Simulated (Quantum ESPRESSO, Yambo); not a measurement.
# PtSeS (1T monolayer (Janus)): G0W0 with Yambo, start to end, part 2 of 3

Wanted: ground state, empty states, screening and self-energy for PtSeS (1T monolayer (Janus)).

Quantum ESPRESSO 7.5 and Yambo 5.3.0; PBE and many-body steps on it, plane waves. Known limits of the many-body steps: not at the basis limit; no spin polarisation; d states lean on the start; no spin-orbit coupling.

So far. Step 2 (Ground state): The gap is indirect, with the least direct gap 0.09 eV higher. Step 3 (Bands along the symmetry lines): The gap is 1.502 eV, −0.003 eV from the run before at this level.

### 4. Empty states on the mesh, 6×6×1 mesh, 255 bands

Level of this step: DFT, PBE, plane waves, norm-conserving pseudopotentials (Quantum ESPRESSO).

The sums over transitions need many empty states on a uniform mesh; this step solves for them.

File pw.in:

```
&control
  calculation = 'nscf'
  prefix = 'x'
  outdir = 'o'
  pseudo_dir = 'pseudo'
/
&system
  ibrav = 0
  nat = 3
  ntyp = 3
  ecutwfc = 104.0
  nbnd = 255
  force_symmorphic = .true.
/
&electrons
  conv_thr = 1e-9
  electron_maxstep = 80
  diago_full_acc = .true.
  diago_thr_init = 5e-6
/
ATOMIC_SPECIES
  Pt 195.08 Pt.upf
  S 32.06 S.upf
  Se 78.971 Se.upf
CELL_PARAMETERS angstrom
  3.6599957729 0.0000000003 0.0000000000
  -1.8299978867 3.1696493169 0.0000000000
  0.0000000000 0.0000000000 15.0000000000
ATOMIC_POSITIONS crystal
  Pt 0.0000000000 0.0000000000 0.5029060176
  S 0.3333333333 0.6666666667 0.5831882860
  Se 0.6666666667 0.3333333333 0.4139056965
K_POINTS automatic
  6 6 1 0 0 0
```

Command:

```console
$ OMP_NUM_THREADS=1 mpirun -n 4 pw.x -nk 4 -in pw.in > pw.out
```

The log of the run:

```text
[banner, memory and clock lines left out]
Program PWSCF v.7.5 starts

     Atomic positions and unit cell read from directory:
     o/x.save/

     Message from routine setup:
     using ibrav=0 with symmetry is DISCOURAGED, use correct ibrav instead

     G-vector sticks info

     bravais-lattice index     =            0
     lattice parameter (alat)  =       6.9164  a.u.
     unit-cell volume          =    1174.3016 (a.u.)^3
     number of atoms/cell      =            3
     number of atomic types    =            3
     number of electrons       =        48.00
     number of Kohn-Sham states=          255
     kinetic-energy cutoff     =     104.0000  Ry
     charge density cutoff     =     416.0000  Ry
     Exchange-correlation= PBE
                           (   1   4   3   4   0   0   0)

     celldm(1)=   6.916390  celldm(2)=   0.000000  celldm(3)=   0.000000
     celldm(4)=   0.000000  celldm(5)=   0.000000  celldm(6)=   0.000000

     crystal axes: (cart. coord. in units of alat)
               a(1) = (   1.000000   0.000000   0.000000 )
               a(2) = (  -0.500000   0.866025   0.000000 )
               a(3) = (   0.000000   0.000000   4.098365 )

     reciprocal axes: (cart. coord. in units 2 pi/alat)
               b(1) = (  1.000000  0.577350 -0.000000 )
               b(2) = ( -0.000000  1.154701  0.000000 )
               b(3) = (  0.000000 -0.000000  0.244000 )
     Pseudo is Norm-conserving + core correction, Zval = 18.0
     Generated using ONCVPSP code by D. R. Hamann
     Using radial grid of 1374 points,  8 beta functions with:
     Pseudo is Norm-conserving + core correction, Zval =  6.0
     Generated using ONCVPSP code by D. R. Hamann
     Using radial grid of 1146 points,  6 beta functions with:
     Pseudo is Norm-conserving + core correction, Zval = 24.0
     Generated using ONCVPSP code by D. R. Hamann
     Using radial grid of 1214 points,  6 beta functions with:
     Pt               18.00   195.08000     Pt( 1.00)
     S                 6.00    32.06000     S ( 1.00)
     Se               24.00    78.97100     Se( 1.00)

      6 Sym. Ops. (no inversion) found

   Cartesian axes

     site n.     atom                  positions (alat units)
         1        Pt     tau(   1) = (   0.0000000   0.0000000   2.0610926  )
         2        S      tau(   2) = (  -0.0000000   0.5773503   2.3901187  )
         3        Se     tau(   3) = (   0.5000000   0.2886751   1.6963368  )

     number of k points=     7
                       cart. coord. in units 2pi/alat
        k(    1) = (   0.0000000   0.0000000   0.0000000), wk =   0.0555556
        k(    2) = (  -0.0000000   0.1924501   0.0000000), wk =   0.3333333
        k(    3) = (  -0.0000000   0.3849002   0.0000000), wk =   0.3333333
        k(    4) = (   0.0000000  -0.5773503   0.0000000), wk =   0.1666667
        k(    5) = (   0.1666667   0.2886751   0.0000000), wk =   0.3333333
        k(    6) = (   0.1666667   0.4811252   0.0000000), wk =   0.6666667
        k(    7) = (   0.3333333   0.5773503   0.0000000), wk =   0.1111111

     Dense  grid:   168305 G-vectors     FFT dimensions: (  45,  45, 192)

     The potential is recalculated from file :
     o/x.save/charge-density

     Starting wfcs are   27 randomized atomic wfcs +  228 random wfcs

     Band Structure Calculation

     End of band structure calculation

          k = 0.0000 0.0000 0.0000 ( 20985 PWs)   bands (ev):

  -207.8262-147.3163-147.3163-147.2687 -98.6767 -52.8239 -52.8239 -52.7373
   -47.4948 -47.4948 -47.4506 -47.4506 -47.4356 -14.0732 -12.0475  -5.3554
    -5.3554  -5.1435  -2.8999  -2.8999  -1.2127  -0.6274  -0.2335  -0.2335
     2.9644   2.9644   4.5881   5.4881   5.7735   5.8739   7.6861   8.4789
[...]
[... 20 further rows ...]
[...]
66.9257  66.9257  67.4023  67.4473  67.4473  67.5558  67.5558

          k =-0.0000 0.1925 0.0000 ( 21033 PWs)   bands (ev):

  -207.8262-147.3163-147.3163-147.2687 -98.6766 -52.8272 -52.8248 -52.7369
[...]
[... 20 further rows ...]
[...]
67.5846  67.6960  67.7077  68.0802  68.3453  68.6209  68.6776

          k =-0.0000 0.3849 0.0000 ( 21016 PWs)   bands (ev):

  -207.8262-147.3163-147.3163-147.2687 -98.6765 -52.8339 -52.8266 -52.7363
[...]
26.1632  26.3867  26.7182  26.8693  27.1971  27.2411  27.4915  27.7361
     [... 20 further rows ...]
    66.6495  66.7518  67.2315  67.3872  67.6046  67.7169  67.8153  67.8863
    67.9399  68.3264  68.3463  68.6386  68.9674  69.4553  69.5371

          k = 0.0000-0.5774 0.0000 ( 21044 PWs)   bands (ev):

     [... further k-points ...]

     highest occupied, lowest unoccupied level (ev):    -0.0754    1.6089

     XML data file, pseudopotentials, collected wavefunctions
```

Run time: 2.3 min. Hardware: 4 MPI ranks of Arm Neoverse V1, shared host; peak memory 2.1 GiB.

This step gave:

| Property | Result |
| --- | --- |
| gap | 1.684 eV |
| k of the valence top | 0.1667, 0.1667, 0 |
| k of the conduction bottom | 0.3333, 0.3333, 0 |
| least direct gap | 1.805 eV |
| k points computed | 7 |
| lowest point of the top converged band, above the valence top | 67.6312 eV |

On this mesh the gap is 1.684 eV. The earlier step found 1.505 eV, so this mesh misses an edge.

### 5. Conversion and set-up

This step: Yambo 5.3.0; conversion and set-up on PBE, plane waves, norm-conserving pseudopotentials.

The states are converted to the many-body program's format and the q mesh is built.

Command:

```console
$ (cd o/x.save; p2y > p2y.log; mv SAVE ../..); yambo > setup.log
```

The log of the run:

```text
 Yambo, version 5.3.0

 [02] CORE Variables Setup
 =========================

  [02.01] Unit cells
  ==================

  Cell kind             :  HCP
  Atoms in the cell     :  Pt  S  Se
  number of Pt atoms    :  1
  number of S  atoms    :  1
  number of Se atoms    :  1

  List of atomic masses
  Mass of Pt    :  195.0800
  Mass of S     :  32.06000
  Mass of Se    :  78.97100

  List of atomic coordinates    : [cc]
  Pt1       :   0.00000   0.00000  14.25532  order 1
  S1       : -0.66077E-09   3.9932       16.531      order 2
  Se1       :   3.45819   1.99659  11.73253  order 3

  Alat factors          :   6.91639   5.98977  28.34589 [a.u.]
  Direct lattice volume :   1174.30    [a.u.]
  Direct lattice vectors:  A[ 1 ]  A[ 2 ]  A[ 3 ]
   A[ 1 ]:   1.0000      0.94648E-10   0.0000      [iru]
    6.9164      0.56692E-09   0.0000      [cc]
   A[ 2 ]: -0.500000  1.000000  0.000000  [iru]
  -3.458195  5.989769  0.000000  [cc]
   A[ 3 ]:  0.000000  0.000000  1.000000  [iru]
    0.00000   0.00000  28.34589  [cc]

  Recip. lattice volume :  0.211232 [a.u.]
  Recip. lattice vectors:  B[ 1 ]  B[ 2 ]  B[ 3 ]
   B[ 1 ]:  1.000000  0.500000  0.000000  [iku]
   0.908449  0.524493 -0.000000  [cc]
   B[ 2 ]: -0.94648E-10   1.0000       0.0000      [iku]
  -0.85983E-10   1.0490       0.0000      [cc]
   B[ 3 ]:  0.000000  0.000000  1.000000  [iku]
   0.000000 -0.000000  0.221661  [cc]

  [02.02] Symmetries
  ==================

  Inversion symmetry    : yes
  Spatial inversion     : no
  Inversion index       :   7
  K-space Time-reversal : yes
  Magnetic symmetries   : no
  Time-reversal derived K-space symmetries:   7  12
  Group table correct   : yes
  Symmetries units      :  [cc]

   [S  1]:   1.0000      0.15805E-26   0.0000      0.15908E-16   1.0000       0.0000       0.0000       0.0000       1.0000
   [S  2]: -0.500000  0.866025  0.000000 -0.866025 -0.500000  0.000000  0.000000  0.000000  1.000000
   [S  3]: -0.500000 -0.866025  0.000000  0.866025 -0.500000  0.000000  0.000000  0.000000  1.000000
   [S  4]:  -1.0000     -0.16393E-09   0.0000     -0.15775E-09   1.0000       0.0000       0.0000       0.0000       1.0000
   [S  5]:  0.500000  0.866025  0.000000  0.866025 -0.500000  0.000000  0.000000  0.000000  1.000000
   [S  6]:  0.500000 -0.866025  0.000000 -0.866025 -0.500000  0.000000  0.000000  0.000000  1.000000
   [S* 7]:  -1.0000     -0.15805E-26  -0.0000     -0.15908E-16  -1.0000      -0.0000      -0.0000      -0.0000      -1.0000
   [S* 8]:  0.500000 -0.866025 -0.000000  0.866025  0.500000 -0.000000 -0.000000 -0.000000 -1.000000
   [S* 9]:  0.500000  0.866025 -0.000000 -0.866025  0.500000 -0.000000 -0.000000 -0.000000 -1.000000
   [S*10]:   1.0000      0.16393E-09  -0.0000      0.15775E-09  -1.0000      -0.0000      -0.0000      -0.0000      -1.0000
   [S*11]: -0.500000 -0.866025 -0.000000 -0.866025  0.500000 -0.000000 -0.000000 -0.000000 -1.000000
[...]
K/Q-points units:
  rlu = crystal or reduced units; cc = cartesian coordinates; iku = interal k-units

  K [1]          [rlu]:  0.000000  0.000000  0.000000
         WF components:  20985
  K [2]          [rlu]:  0.14825E-26  0.16667       0.0000
         WF components:  21033
  K [3]          [rlu]:  0.29650E-26  0.33333       0.0000
         WF components:  21016
  K [4]          [rlu]: -0.25209E-25 -0.50000       0.0000
         WF components:  21044
  K [5]          [rlu]:  0.166667  0.166667  0.000000
         WF components:  21031
  K [6]          [rlu]:  0.166667  0.333333  0.000000
         WF components:  21043
  K [7]          [rlu]:  0.333333  0.333333  0.000000
         WF components:  21015

  [02.05] Energies & Occupations
  ==============================

  [X] === General ===
  [X] Electronic Temperature                        :  0.000000  0.000000 [eV K]
  [X] Bosonic    Temperature                        :  0.000000  0.000000 [eV K]
  [X] Finite Temperature mode                       : no
  [X] El. density                                   :  0.27584E+24 [cm-3]
  [X] Fermi Level                                   : -0.075448 [eV]

  [X] === Gaps and Widths ===
  [X] Conduction Band Min                           :  1.684395 [eV]
  [X] Valence Band Max                              :  0.000000 [eV]
  [X] Filled Bands                                  :  24
  [X] Empty Bands                                   :   25  255
  [X] Direct Gap                                    :  1.804681 [eV]
  [X] Direct Gap localized at k                     :  2
  [X] Indirect Gap                                  :  1.684395 [eV]
  [X] Indirect Gap between kpts                     :   5   7
  [X] Last valence band width                       :  1.320086 [eV]
  [X] 1st conduction band width                     :  1.355459 [eV]

  E @ K [1]:  [eV]
  -207.7507 -147.2408 -147.2408 -147.1932  -98.6012  -52.7485  -52.7485  -52.6618
[...]
occ @ K [1]
[...]
E @ K [2]:  [eV]
[...]
occ @ K [2]
[...]
E @ K [3]:  [eV]
[...]
occ @ K [3]
[...]
E @ K [4]:  [eV]
[...]
occ @ K [4]
[...]
E @ K [5]:  [eV]
[...]
occ @ K [5]
[...]
E @ K [6]:  [eV]
[...]
occ @ K [6]
[...]
E @ K [7]:  [eV]
[...]
occ @ K [7]
[...]
0.000000  0.000000  0.000000  0.000000  0.000000  0.000000  0.000000  0.000000
   0.000000  0.000000  0.000000  0.000000  0.000000  0.000000  0.000000  0.000000

 [03] Transferred momenta grid and indexing
 ==========================================

 IBZ Q-points                                      :   7
 BZ  Q-points                                      :   36

 K/Q-points units:
 rlu = crystal or reduced units; cc = cartesian coordinates; iku = interal k-units

 Q [1]          [rlu]:  0.000000  0.000000  0.000000
 Q [2]          [rlu]:  0.30615E-17  0.16667       0.0000
 Q [3]          [rlu]:  0.61230E-17  0.33333       0.0000
 Q [4]          [rlu]: -0.91846E-17 -0.50000       0.0000
 Q [5]          [rlu]:  0.166667  0.166667  0.000000
 Q [6]          [rlu]:  0.166667  0.333333  0.000000
 Q [7]          [rlu]:  0.333333  0.333333  0.000000

  [03.01] X indexes
  =================

   [03.01.01] Sigma indexes
   ========================

 [06] Game Over & Game summary
```

[end of part 2 of 3]

[Paths, hosts, dates, memory and timing lines, banners, echoed tables and standing remarks are left out of the program output.]

[Logs are printed without paths, hosts, clocks, repeated set-up lines and the standing remarks that a program may print on its own settings, such as how far it seeks lower states.]

[Runs of the session that timed out or met a known fault of the program may be left out.]

[Hosts, paths, dates, database ids (printed as entryN), source tags and the programs' standing remarks are cut or masked in the printed files.]
